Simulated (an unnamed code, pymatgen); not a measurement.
**Powder pattern of BaTi3Ni**

Space group I-4m2 (no. 119), a = 4.4693 Å, c = 11.5621 Å.

```csv
site,atom,x,y,z
2a,Ba,0,0,0
2d,Ni,1/2,0,1/4
2c,Ti,0,1/2,1/4
4e,Ti,0,0,0.3456
```

A made-up structure: cell and coordinates come from a PBE relaxation of a made-up starting structure.

Give the powder pattern for Cu Kα (mean) X-rays, λ = 1.54184 Å, 2θ from 0° to 65° (lines of intensity 1 or more; isotropic B of 0.54 Å² (Ba), 0.58 Å² (Ni) and 0.77 Å² (Ti)).

```csv
2θ (°),d (Å),I,hkl
15.327,5.7810,1.2,002
21.314,4.1687,30.1,101
28.239,3.1603,15.9,110
30.631,2.9187,100.0,103
30.937,2.8905,14.6,004
32.283,2.7730,75.6,112
40.362,2.2346,50.9,200
42.378,2.1329,1.8,114
44.094,2.0538,10.0,105
46.087,1.9695,8.2,211
47.164,1.9270,1.5,006
51.506,1.7743,41.1,213
51.705,1.7679,12.8,204
55.883,1.6453,33.2,116
58.403,1.5801,15.1,220
61.303,1.5121,7.2,215
62.900,1.4775,1.7,301
63.777,1.4593,2.3,206
64.473,1.4453,3.1,008
```

The strongest lines are 103 at 30.63°, 112 at 32.28° and 200 at 40.36°. These are simulated lines (pymatgen; kinematic powder X-ray diffraction, neutral independent atoms without anomalous dispersion, Lorentz-polarisation factor of an unpolarised beam without monochromator).

Intensity goes as |F|² × multiplicity × Lorentz-polarisation factor, with F = Σ f exp(−B s²) × Σ exp 2πi(hx + ky + lz) over the elements, s = sin θ/λ (f in electrons):

| hkl | s (Å⁻¹) | Ba: f·T × phase sum | Ni: f·T × phase sum | Ti: f·T × phase sum | abs F | m | LP | I |
| --- | --- | --- | --- | --- | --- | --- | --- | --- |
| 103 | 0.171 | 45.73 × (2.00) | 22.81 × (0.00+2.00i) | 16.58 × (3.89-2.00i) | 156.5 | 8 | 25.9 | 100.0 |
| 213 | 0.282 | 37.90 × (2.00) | 18.40 × (0.00-2.00i) | 12.84 × (3.89+2.00i) | 126.3 | 16 | 8.2 | 41.1 |
| 110 | 0.158 | 46.71 × (2.00) | 23.34 × (-2.00) | 17.05 × (2.00) | 80.8 | 4 | 30.8 | 15.9 |

For 103, |F| is 66 % of what all atoms in phase would give; for 110 it is 33 %.

Q: Which lines appear with neutrons of λ = 1.594 Å between 5° and 70°, and how strong are they (lines of intensity 0.1 or more; isotropic B of 0.63 Å² (Ba), 0.83 Å² (Ni) and 0.87 Å² (Ti))?

```
2θ (°)   d (Å)      I  hkl
22.044  4.1687  100.0  101
29.215  3.1603    7.9  110
31.694  2.9187   34.6  103
32.011  2.8905   12.9  004
33.407  2.7730   34.1  112
41.790  2.2346    1.4  200
43.884  2.1329    1.1  114
45.668  2.0538   20.1  105
47.741  1.9695   44.2  211
48.862  1.9270    1.2  006
53.383  1.7743   25.3  213
53.592  1.7679   19.2  204
57.949  1.6453    2.0  116
60.582  1.5801    0.7  220
61.918  1.5493   15.8  107
63.615  1.5121   21.8  215
65.287  1.4775   12.5  301
66.205  1.4593    2.8  206
66.934  1.4453    1.4  008
68.655  1.4133    3.1  310
69.998  1.3896    7.8  303
```

The strongest lines are 101 at 22.04°, 211 at 47.74° and 103 at 31.69°. Calculated with pymatgen: kinematic powder neutron diffraction, constant wavelength, bound coherent scattering lengths of natural elements, Lorentz factor 1/(sin² θ cos θ), nuclear scattering alone.

Scattering powers: Ba Z = 56, b = 5.07 fm, Ni Z = 28, b = 10.3 fm and Ti Z = 22, b = -3.438 fm. Ti scatters neutrons with a negative length.

What the underlying runs cost (BaTi3Ni), all on 4 threads of Arm Neoverse V2, shared host:

| program | run | level | atoms | k-mesh | cutoff | wall time |
| --- | --- | --- | --- | --- | --- | --- |
| pymatgen | X-ray powder pattern | – | – | – | – | 1.2 s |
| pymatgen | neutron powder pattern | – | – | – | – | 1.2 s |
| unnamed code | cell relaxation | PBE, spin-polarised | 5 | 8×8×8 | 420 eV | 2.9 min |

[Logs are printed without paths, hosts, clocks, repeated set-up lines and the standing remarks that a program may print on its own settings, such as how far it seeks lower states.]

[A formula made up here can match a known compound.]
